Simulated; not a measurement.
# SnPb (model cell, started as rocksalt type): following an unstable mode

Aim: this structure of SnPb (model cell, started as rocksalt type) is to be tested for unstable modes, and one is followed downhill.

Program: an electronic-structure code. Level of theory: DFT PBEsol, scalar-relativistic, plane waves, PAW; PAW set soft_1. Results are calculated unless marked as measured.

The structure was built from a prototype and need not be the compound's stable phase.

## (1) Set-up

It takes space group Fm-3m (No. 225, cubic). Conventional cell: a = 6.222 Å, b = 6.222 Å, c = 6.222 Å, α = 90.00°, β = 90.00°, γ = 90.00°. Nearest to Pb lie 6 Sn at 3.11 Å. Nearest to Sn lie 6 Pb at 3.11 Å. Farther neighbours are not listed.

## (2) The dispersion

The cell comes from relaxations at this level that are not shown. Stability and thermal properties need the whole zone. Linear response on a 4×4×4 q mesh gives force constants as far as a supercell of that size would.

Input file input.yaml:

```yaml
crystal:
  lattice:
    - [0.0, 3.1111967091, 3.1111967091]
    - [3.1111967091, 0.0, 3.1111967091]
    - [3.1111967091, 3.1111967091, 0.0]
  atoms:
    - { symbol: Pb, position: [0.0, 0.0, 0.0] }
    - { symbol: Sn, position: [0.5, 0.5, 0.5] }
kpoints:
  mp_grid: { grid: [12, 12, 12] }
hamiltonian:
  xc: pbesol
  pseudopotentials: { kind: paw, paw: { folder: soft_1 }, xc_functional: pbe }
scf:
  occupations: { method: methfessel_paxton, width: 0.2 }
output:
  eigenvalues: true
phonons:
  method: dfpt
  qmesh: [4, 4, 4]
  temperatures: { t_max: 1000, t_step: 50 }
  qpath:
    path:
      - [[0.0, 0.0, 0.0], [0.5, 0.0, 0.5], [0.625, 0.25, 0.625]]
      - [[0.375, 0.375, 0.75], [0.0, 0.0, 0.0], [0.5, 0.5, 0.5], [0.5, 0.25, 0.75], [0.5, 0.0, 0.5]]
    npoints: 10
```

The run is started by

```console
$ dft run input.yaml --threads 4 --pin off --max-ram 10240MiB --backend cpu --events-out ev --progress --plain --runs-dir out
```

Numbers of over 12 decimals in the logs are rounded to 6 here.

Output:

```text
Engine: dft, aarch64-unknown-linux-gnu
Pseudopotentials: kind: paw
Pseudopotential: Pb, paw, valence charge 14, recommended cutoff 420 eV (normal), soft_1/Pb.paw
Pseudopotential: Sn, paw, valence charge 14, recommended cutoff 420 eV (normal), soft_1/Sn.paw
Functional definition: PBEsol
  exchange = pbesol_x
  correlation = pbesol_c
Crystal: 2 atoms, lattice volume = 60.230 Å³
Basis set: ecut = 420 eV, 1243 PW (Γ), exchange–correlation on 60×60×60 points (8 copies of the dense FFT grid, shifted against one another)
Bands: 18, of which v1, the nominal top of the filled ones, is band 14 counted from 1 (13 counted from 0)
Symmetry: 48 space group operations
k-points: 72 of 1728
Non-local potential: Pb, projectors of the file, l = 0: 2, l = 1: 2, l = 2: 2, l = 3: 1
Non-local potential: Sn, projectors of the file, l = 0: 2, l = 1: 2, l = 2: 2, l = 3: 1
PAW form: soft (Blöchl's): semilocal exchange-correlation on the pseudo side does not see the compensation charge
PAW frozen core: Pb, regenerated for the run's functional, and the local potential with it (the file was generated under x = pbe(κ = 0.804, μ = 0.219515), c = pbe(β = 0.066725))
PAW frozen core: Sn, regenerated for the run's functional, and the local potential with it (the file was generated under x = pbe(κ = 0.804, μ = 0.219515), c = pbe(β = 0.066725))
PAW one-centre angular grid: Pb, 590 points (default); XC on 64 Gauss nodes
PAW one-centre angular grid: Sn, 590 points (default); XC on 64 Gauss nodes
Initial density: superposition of atomic densities (chi_scale 0.1, normalization cell, long waves kept (reshape's long-wave potential 0.00 eV rms))
Initial wavefunctions: pseudopotential atomic-orbital guess
Functional: x = pbesol(κ = 0.804, μ = 0.123457), c = pbesol(β = 0.046)
SCF iter   1: F=—  HF=-17706.917297 eV  |F-HF|=—  |Δ(HF+E_count)|=         —  Δρ=2.06e-2  dr2=5.05e-1  ethr=3.10e-3  ⟨swp⟩=5.8  Hψ=6900  notcnv=0
preconditioner: auto → Kerker (q_TF=auto, 2.401 Å⁻¹)  [metal: Δε(μ)=0.040 eV  Ē_g=18.426 eV  σ=0.200 eV  W_gap=0.17  n_scr=14 (ndim 8)  ℏωp=25.3 eV  f_vac=0.000  D(μ)=1.49/eV (n_scr^D=14)]
SCF iter   2: F=—  HF=-17706.778588 eV  |F-HF|=—  |Δ(HF+E_count)|=   1.39e-1  S|Δr|=    0.00e0  Δρ=1.15e-2  dr2=1.61e-1  ethr=1.80e-3  ⟨swp⟩=2.0  Hψ=2112  notcnv=0  defer=3
SCF iter   3: F=—  HF=-17706.726278 eV  |F-HF|=—  |Δ(HF+E_count)|=   5.23e-2  S|Δr|=    0.00e0  Δρ=2.74e-3  dr2=7.31e-3  ethr=5.73e-4  ⟨swp⟩=2.2  Hψ=2174  notcnv=0  defer=3
SCF iter   4: F=—  HF=-17706.724510 eV  |F-HF|=—  |Δ(HF+E_count)|=   1.77e-3  S|Δr|=    0.00e0  Δρ=2.98e-4  dr2=4.81e-5  ethr=2.61e-5  ⟨swp⟩=2.9  Hψ=2021  notcnv=0  defer=3
SCF iter   5: F=—  HF=-17706.724526 eV  |F-HF|=—  |Δ(HF+E_count)|=   1.62e-5  S|Δr|=    0.00e0  Δρ=1.32e-4  dr2=1.27e-5  ethr=1.72e-7  ⟨swp⟩=2.0  Hψ=2284  notcnv=0  defer=3
SCF iter   6: F=—  HF=-17706.724536 eV  |F-HF|=—  |Δ(HF+E_count)|=   1.01e-5  S|Δr|=    0.00e0  Δρ=4.80e-5  dr2=1.98e-6  ethr=4.54e-8  ⟨swp⟩=2.8  Hψ=1904  notcnv=0  defer=3
SCF iter   7: F=—  HF=-17706.724535 eV  |F-HF|=—  |Δ(HF+E_count)|=   1.67e-6  S|Δr|=    0.00e0  Δρ=1.22e-5  dr2=1.21e-7  ethr=7.06e-9  ⟨swp⟩=2.0  Hψ=1533  notcnv=0  defer=5
SCF iter   8: F=—  HF=-17706.724535 eV  |F-HF|=—  |Δ(HF+E_count)|=   2.44e-9  S|Δr|=    0.00e0  Δρ=2.13e-6  dr2=3.98e-9  ethr=4.33e-10  ⟨swp⟩=2.0  Hψ=1806  notcnv=0  defer=5
SCF iter   9: F=—  HF=-17706.724535 eV  |F-HF|=—  |Δ(HF+E_count)|=  2.33e-10  S|Δr|=    0.00e0  Δρ=5.93e-7  dr2=1.75e-10  ethr=1.42e-11  ⟨swp⟩=2.1  Hψ=1923  notcnv=0  defer=5
SCF iter  10: F=-17706.724535 eV  HF=-17706.724535 eV  |F-HF|=3.64e-12  |Δ(HF+E_count)|=  2.91e-11  S|Δr|=    0.00e0  Δρ=7.85e-8  dr2=3.63e-12  ethr=1.00e-12  ⟨swp⟩=5.6  Hψ=6959  notcnv=0
SCF 1 converged in 10 iterations: F = -17706.724535 eV  dr2 = 3.63e-12
  greatest PAW one-centre occupation: 0.991 electrons in one spin orbital (limit 2), on the Sn atom at site 1 (counted from 0), in its partial waves of l = 2
Initial density: read from a saved state, or passed on in memory by an earlier SCF of this step, an earlier step, the calling program or the single point that the run made first
iter 1 solved again at ethr=1.80e-7 eV; its pass at ethr=3.10e-3 eV (dr2=5.03e-5 eV) is discarded
SCF iter   1: F=—  HF=-17706.724534 eV  |F-HF|=—  |Δ(HF+E_count)|=         —  Δρ=1.19e-6  dr2=5.10e-10  ethr=1.80e-7  ⟨swp⟩=3.3  Hψ=10554  notcnv=0
eigensolver tolerance schedule: the retry pair's looser diagonalisation over-reported the residual by 98710.80 of it (diagonalisation noise at an unbounded share of the residual, at the tolerance the schedule requests for it); recorded, not acted on — ethr = c·dr2/N_el stays at c = 1.0e-1
preconditioner: auto → Kerker (q_TF=auto, 2.401 Å⁻¹)  [metal: Δε(μ)=0.024 eV  Ē_g=18.638 eV  σ=0.200 eV  W_gap=0.10  n_scr=14 (ndim 8)  ℏωp=25.3 eV  f_vac=0.000  D(μ)=1.51/eV (n_scr^D=14)]
SCF iter   2: F=—  HF=-17706.724535 eV  |F-HF|=—  |Δ(HF+E_count)|=   5.03e-7  S|Δr|=    0.00e0  Δρ=6.96e-7  dr2=1.85e-10  ethr=1.82e-12  ⟨swp⟩=3.8  Hψ=3495  notcnv=0
SCF iter   3: F=—  HF=-17706.724535 eV  |F-HF|=—  |Δ(HF+E_count)|=  1.09e-10  S|Δr|=    0.00e0  Δρ=4.24e-7  dr2=6.52e-11  ethr=1.00e-12  ⟨swp⟩=2.0  Hψ=2149  notcnv=0
SCF iter   4: F=—  HF=-17706.724535 eV  |F-HF|=—  |Δ(HF+E_count)|=  4.00e-11  S|Δr|=    0.00e0  Δρ=1.94e-7  dr2=1.30e-11  ethr=1.00e-12  ⟨swp⟩=1.0  Hψ=1296  notcnv=0
SCF iter   5: F=-17706.724535 eV  HF=-17706.724535 eV  |F-HF|=3.64e-12  |Δ(HF+E_count)|=  3.64e-12  S|Δr|=    0.00e0  Δρ=7.30e-8  dr2=1.74e-12  ethr=1.00e-12  ⟨swp⟩=3.0  Hψ=3202  notcnv=0
SCF 2 converged in 5 iterations: F = -17706.724535 eV  dr2 = 1.74e-12
phonons: the bands overlap, so this run is a metal and interpolates without the dipole-dipole term. If the crystal is really an insulator or semiconductor, its LO-TO splitting is missing
NSCF: frozen V_eff on 72 k-points
WARN: eigensolver did not converge in 2 slots of this pass, the one above among them; of largest residual over every band (k=28): 1 band(s) unlocked (lowest unlocked band 17, counted from 0; max residual 9.47e-6 eV among the unlocked bands, 9.47e-6 eV over every band); of lowest unlocked band (k=28): band 17
NSCF: frozen V_eff on 163 k-points
DFPT response loops at q = (0, 0, 0) (fractional): preconditioner auto → Kerker (q_TF=auto, 2.401 Å⁻¹) (partly filled bands, converged f_vac=0.000); β = 1.00, the filter's whole step (`scf.mixing.beta` (0.50) is not read by the response loops under this deck's `scf.mixing.preconditioner`; to damp them name `kerker` or `kerker_dos`, under which they read `scf.mixing.beta`, and type it under 1.00, their step now; both keys bind the ground state too); Broyden in place of MSR1
NSCF: frozen V_eff on 1872 k-points
DFPT response loops at q = (0, 0, 0.25) (fractional): mixed as the last ones told, above
NSCF: frozen V_eff on 952 k-points
DFPT response loops at q = (0, 0, -0.5) (fractional): mixed as the last ones told, above
NSCF: frozen V_eff on 1020 k-points
DFPT response loops at q = (0, 0.25, 0.25) (fractional): mixed as the last ones told, above
NSCF: frozen V_eff on 3456 k-points
DFPT response loops at q = (0, 0.25, -0.5) (fractional): mixed as the last ones told, above
NSCF: frozen V_eff on 1872 k-points
DFPT response loops at q = (0, 0.25, -0.25) (fractional): mixed as the last ones told, above
NSCF: frozen V_eff on 560 k-points
DFPT response loops at q = (0, -0.5, -0.5) (fractional): mixed as the last ones told, above
NSCF: frozen V_eff on 1020 k-points
DFPT response loops at q = (0.25, -0.5, -0.25) (fractional): mixed as the last ones told, above
SCF converged after 10 iterations
Stability not checked: this state was not tested for a lower state beside it, because cold or Methfessel-Paxton smearing, or corrected tetrahedra, fill the levels in a way that the test cannot read (fill_not_monotonic; see scf.lower_state_search)
Free energy (F): -17706.724535 eV
Harris-Foulkes:  -17706.724535 eV  (|F-HF|=3.64e-12)
Internal energy: -17706.721402 eV  (E = F + TS)
E sigma→0 (E₀):  -17706.723751 eV
Entropy (-TS):   -0.003133 eV (-1.567 meV/atom)
Fermi energy:    9.954680 eV
--- Per-component energies (eV) ---
  E_band       = -139.186994
  E_kinetic    = 462.096861
  E_local      = -2121.160368  (includes V_loc(G=0)·N_el)
  E_nonlocal   = 454.710570
  E_hartree    = 939.841341
  E_xc         = -328.302720
  E_vxc        = -217.894292  (∫ρ·V_xc dr)
  E_paw        = -14540.392289  (= ΣΔE_a)
  E_vpaw       = -596.622679  (= ΣTr[D̂ρ^β])
  E_aug_tail   = 0.000279  (compensation charges beyond the density's cutoff)
  E_ewald      = -2573.862086
  E_core_change = 0.347010  (= ΣΔE_core)
  E_smearing   = -0.003133  (= −TS)
  E_closure    = -0.000000  (closes the sum)
  Σ components = -17706.724535   (vs F -17706.724535, Δ=0.00e0)
--- Band table (eV; the first three rows and the last of 72) ---
  k-point 0: bands = [... 10 lower, -1.3110, 7.7288, 10.1618, 10.1618, 10.1618, 15.2250, 15.2250, 15.2250]
  k-point 1: bands = [... 10 lower, -1.2312, 7.2164, 10.1793, 10.1793, 10.4861, 14.8605, 14.8744, 14.8744]
  k-point 2: bands = [... 10 lower, -0.9926, 6.1614, 10.2396, 10.2396, 10.9705, 14.1229, 14.1229, 14.1301]
  k-point 71: bands = [... 10 lower, 1.7927, 3.3008, 6.4493, 6.4493, 11.9921, 12.3997, 16.1865, 16.1865]
--- Phonons (Γ-DFPT): 2 representative perturbations + reference (Σ response iterations 6) ---
  ASR residual: 9.106e-6 → 0.000e0 eV/Å²; symmetrization residual: 6.923e-5 eV/Å²
  ASR residual per site (eV/Å²): 2.43e-6 9.11e-6
  Γ frequencies (cm⁻¹): 0.00 0.00 0.00 109.02 109.02 109.02
--- Phonons (arbitrary-q DFPT): 8 irreducible q on the 4×4×4 mesh ---
  q = [0.0000, 0.0000, 0.0000] (star 1, of the zone-centre solve; hermiticity 4.20e-5, symmetrization 6.99e-12): -0.00 0.00 0.00 109.02 109.02 109.02
  q = [0.0000, 0.0000, 0.2500] (star 8, 2 solved perturbations on 936 of 1728 k-point pairs; hermiticity 9.06e-6, symmetrization 4.30e-12): 38.97 38.97 48.75 65.77 82.73 82.73
  q = [0.0000, 0.0000, -0.5000] (star 4, 2 solved perturbations on 476 of 1728 k-point pairs; hermiticity 4.15e-13, symmetrization 7.45e-12): 61.76 61.76 71.08 78.92 78.92 94.58
  q = [0.0000, 0.2500, 0.2500] (star 6, 4 solved perturbations in 1608 linear systems a pass and spin channel, the states on 510 of 1728 k-point pairs; hermiticity 4.70e-5, symmetrization 8.84e-13): -13.98 -13.98 60.14 86.63 104.02 104.02
  q = [0.0000, 0.2500, -0.5000] (star 24, 4 solved perturbations in 5328 linear systems a pass and spin channel, the states on 1728 of 1728 k-point pairs; hermiticity 8.00e-6, symmetrization 2.37e-12): 34.66 36.20 42.17 94.05 96.27 103.70
  q = [0.0000, 0.2500, -0.2500] (star 12, 4 solved perturbations in 2892 linear systems a pass and spin channel, the states on 936 of 1728 k-point pairs; hermiticity 3.75e-5, symmetrization 4.08e-12): -16.12 52.75 65.42 77.70 86.09 104.17
  q = [0.0000, -0.5000, -0.5000] (star 3, 4 solved perturbations in 886 linear systems a pass and spin channel, the states on 280 of 1728 k-point pairs; hermiticity 3.61e-5, symmetrization 1.59e-12): -25.37 -22.89 -22.89 110.20 110.20 112.27
  q = [0.2500, -0.5000, -0.2500] (star 6, 4 solved perturbations in 1544 linear systems a pass and spin channel, the states on 510 of 1728 k-point pairs; hermiticity 2.58e-5, symmetrization 1.69e-12): -20.56 -20.56 65.88 84.59 109.23 109.23
  sum rule: each row above includes the acoustic sum rule's correction from the zone centre's row sums; it moved no ω² by more than (0.14 cm⁻¹)²
  mesh force constants: q→R imaginary residual 9.26e-18; ASR residual 9.106e-6 → 0.000e0 eV/Å²; symmetrization residual 2.220e-15 eV/Å²
  interpolated dispersion: 62 rows × 6 modes
  density of states and harmonic sums: on the 20×20×20 q-mesh, interpolated from the force constants of a 4×4×4 supercell (no non-analytic term)
  largest difference from the sums on the solved wave vectors: F 5.39e-2 eV, S 6.38e-5 and C_V 1.01e-5 eV/K
  zero-point energy: 0.023874 eV/cell   skipped modes (ω ≤ 0): 188, of them read as no rigid motion or as one in doubt: 185 (6.349e-1 modes/cell left out, lowest -26.18 cm⁻¹)   left out of the sums: 1.06e-1 of the cell's modes: C_V's classical limit lies that fraction below 3 k_B per atom; for a crystal, a wire or a layer, F and S can be off by more, and a phonons.interpolated_qmesh denser along its periods is the remedy for the sampling
```

It took 6.9 min on 4 threads of Arm Neoverse V1, shared host; peak memory 4.1 GiB; 27 min of CPU time.

Numbers from this step:

| Item | Value |
| --- | --- |
| volume per atom | 30.11 Å³ |
| gap on the k-mesh | 0 eV |
| sum-rule residual before enforcement | 9.11e-6 eV/Å² |
| lowest frequency on the path | -26.27 cm⁻¹ |
| point group | m-3m |
| highest frequency on the path or at a solved wavevector | 112.9 cm⁻¹ |
| highest optical mode at the zone centre (no LO-TO term) | 109.0 cm⁻¹ |
| lowest optical zone-centre mode | 109.0 cm⁻¹ |
| lowest mode on the q mesh (acoustic modes at Γ apart) | -25.37 cm⁻¹ |

Frequencies (cm⁻¹) solved at each irreducible wavevector; negative means imaginary. Frequencies by wavevector, by row:

```
q in reciprocal lattice units  star  mode 1  mode 2  mode 3  mode 4  mode 5  mode 6
                        0 0 0     1       0       0       0     109     109     109
                     0 0 0.25     8      39      39    48.8    65.8    82.7    82.7
                     0 0 -0.5     4    61.8    61.8    71.1    78.9    78.9    94.6
                  0 0.25 0.25     6     -14     -14    60.1    86.6     104     104
                  0 0.25 -0.5    24    34.7    36.2    42.2      94    96.3   103.7
                 0 0.25 -0.25    12   -16.1    52.8    65.4    77.7    86.1   104.2
                  0 -0.5 -0.5     3   -25.4   -22.9   -22.9   110.2   110.2   112.3
              0.25 -0.5 -0.25     6   -20.6   -20.6    65.9    84.6   109.2   109.2
```

Interpolated from a 4×4×4 q mesh. The phonon branches at the labelled points (cm⁻¹):

```
    point  branch 1  branch 2  branch 3  branch 4  branch 5  branch 6
        Γ         0         0         0       109       109       109
  halfway       -14       -14        60        87       104       104
        X       -25       -23       -23       110       110       112
  halfway       -26         3         9       105       106       112
        U       -26        34        45        94        97       113
jump to K       -26        34        45        94        97       113
  halfway       -16        56        58        74        75        95
        Γ         0         0         0       109       109       109
  halfway        39        39        49        66        83        83
        L        62        62        71        79        79        95
  halfway        38        38        64        82       100       100
        W       -21       -21        66        85       109       109
  halfway       -25       -24        40        98       107       112
        X       -25       -23       -23       110       110       112
```

The phonon branches as a text plot (rows in cm⁻¹):

```
    110 |**     *************         ***                ********
    104 | **   * ***   **    **     **  **             **   ***
     98 |   ***         ***    *  ***    **         ***
     93 |  *    *         ***   *****           *****       **
     87 |   *  *           * **           **   *   *     ***
     81 |    **             **** ***        *    ********
     75 |                      **          * ****
     69 |                        *           *  ****
     64 |                   ****            *  ***  ********
     58 |    ****          *   **             **  **        *
     52 |   *                **  *           **     *
     46 |        *        * *    *          **       *       *
     40 |                * *      **       **         *
     35 |  *      **      *       **
     29 |               **          *     **           *      *
     23 |               *           *     *
     17 | *                              *              *
     11 |              *             *  **
      6 |              *                *
      0 |*                            **
     -6 | *                          *
    -12 |  *****    *               *                          *
    -18 |       *           ********                     *
    -23 |        ***********                              *******
         Γ           X  U|K            Γ         L        W     X
```

Symmetry leaves 8 wavevectors to solve. The lowest mode among them, the acoustic zeros apart, lies at q = (0, -0.5, -0.5) and is imaginary, 25.4i cm⁻¹, so the energy falls along it.

## (3) The mode frozen in, largest atomic shift 0 Å

The mode followed lies at q = (0, -0.5, -0.5) with frequency 25.4i cm⁻¹, the softest among the wavevectors solved. At small amplitude the distorted cell has space group no. 129 by a symmetry search on the positions. The undistorted cell that holds it gives the zero of energy on the same k mesh.

System of this step: SnPb (model cell, started as rocksalt type). The structure is cubic, space group Fm-3m (No. 225). Conventional cell: a = 6.222 Å, b = 6.222 Å, c = 6.222 Å, α = 90.00°, β = 90.00°, γ = 90.00°. Pb has 6 Sn at 3.11 Å nearest. Nearest to Sn lie 6 Pb at 3.11 Å. Farther neighbours are not listed.

input.yaml, the sections that differ from step 2:

```yaml
crystal:
  lattice:
    - [0.0, -3.1111967091, -3.1111967091]
    - [0.0, 3.1111967091, -3.1111967091]
    - [6.2223934182, 0.0, 0.0]
  atoms:
    - { symbol: Pb, position: [0.5, 0.5, 0.5] }
    - { symbol: Pb, position: [0.0, 0.0, 0.0] }
    - { symbol: Sn, position: [0.5, 0.5, 0.0] }
    - { symbol: Sn, position: [0.0, 0.0, 0.5] }
kpoints:
  mp_grid: { grid: [10, 10, 8] }
output:
  forces: true
  stress: true
  eigenvalues: true
# hamiltonian, scf: as in step 2
# phonons: removed
```

Output:

```text
[...]
Crystal: 4 atoms, lattice volume = 120.460 Å³
Basis set: ecut = 420 eV, 2405 PW (Γ), exchange–correlation on 60×60×90 points (8 copies of the dense FFT grid, shifted against one another)
Bands: 34, of which v1, the nominal top of the filled ones, is band 28 counted from 1 (27 counted from 0)
Symmetry: 32 space group operations
[...]
k-points: 105 of 800
[...]
k-point 0: bands = [... 24 lower, 7.7288, 7.8844, 7.8844, 10.1598, 10.1627, 10.1627, 13.1196, 15.2250, ... 2 higher]
  k-point 1: bands = [... 24 lower, 7.3606, 7.9474, 7.9474, 10.0304, 10.0304, 10.6883, 13.1702, 14.3999, ... 2 higher]
  k-point 2: bands = [... 24 lower, 6.8888, 8.1327, 8.1327, 9.6906, 9.6906, 11.8070, 12.8820, 13.3221, ... 2 higher]
  k-point 104: bands = [... 24 lower, 6.4501, 6.4501, 6.4501, 6.4501, 11.9902, 11.9902, 12.3998, 12.3998, ... 2 higher]
[key lines of the parts left out:]
SCF converged after 8 iterations
Free energy (F): -35413.448681 eV
Fermi energy:    9.953145 eV
P = ⅓ Tr σ = 0.0326 GPa (0.326 kbar)
```

Elapsed: 6.6 s, on 4 threads; peak memory 0.6 GiB.

Numbers from this step:

- pressure: 0.03259 GPa
- energy from the undistorted cell: 0 meV/atom

The run ends at a pressure of 0.03 GPa.

(Part 1 of 3 ends here.)

[Logs are printed without paths, hosts, clocks, repeated set-up lines and the standing remarks that a program may print on its own settings, such as how far it seeks lower states.]

[Hosts, paths, dates, database ids (printed as entryN), source tags and the programs' standing remarks are cut or masked in the printed files.]
